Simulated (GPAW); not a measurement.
Entries from a set of simulations; values are calculated unless marked as measured.

## Ti2NS2 MXene monolayer: work function by functional and basis

The cell holds 5 atoms: 2 S, 2 Ti and 1 N. Cell: a = 3.161 Å, b = 3.161 Å, c = 21.464 Å, α = 90.0°, β = 90.0°, γ = 120.0°. Vacuum lies along c.

```xyz
5
Lattice="3.1609 0.0000 0.0000 -1.5805 2.7375 0.0000 0.0000 0.0000 21.4638" Properties=species:S:1:pos:R:3
S     0.0000    1.8250    8.0000
Ti    1.5805    0.9125    9.5519
N     0.0000    0.0000   10.7319
Ti    0.0000    1.8250   11.9120
S     1.5805    0.9125   13.4638
```

```yaml
method: GPAW, PAW setups; slab in vacuum (and 2 further levels or steps)
program: GPAW 26.7.0
settings_of_one_run: mode pw, cutoff 500 eV, PBE, k mesh (12, 12), fermi-dirac smearing, smearing width 0.05 eV, nbands 160, dipole on, probe 5.8 Å, vac 8 Å
cost: 9 runs, 13 min in all on 1 thread of AMD EPYC 9B45 (Zen 5), shared host (the runs of this entry)
notes: The cell holds an odd number of electrons, so without spin polarisation it must come out metallic and without a moment, whatever its true state. The layer’s cell and atoms come from the relaxation; spin-orbit coupling and temperature are left out.
work_function_upper_and_lower_face: 5.733 and 5.751 eV
dipole_along_the_normal: 8.5e-4 e Å
```

With plane waves and PBE the work function is 5.73 eV on the upper face and 5.75 eV on the lower. Over the sound runs of the table the upper face's work function spans 5.634 (RPBE) to 6.116 eV (vdW-DF2).

[Logs are printed without paths, hosts, clocks, repeated set-up lines and the standing remarks that a program may print on its own settings, such as how far it seeks lower states.]

[Hosts, paths, dates, database ids (printed as entryN), source tags and the programs' standing remarks are cut or masked in the printed files.]
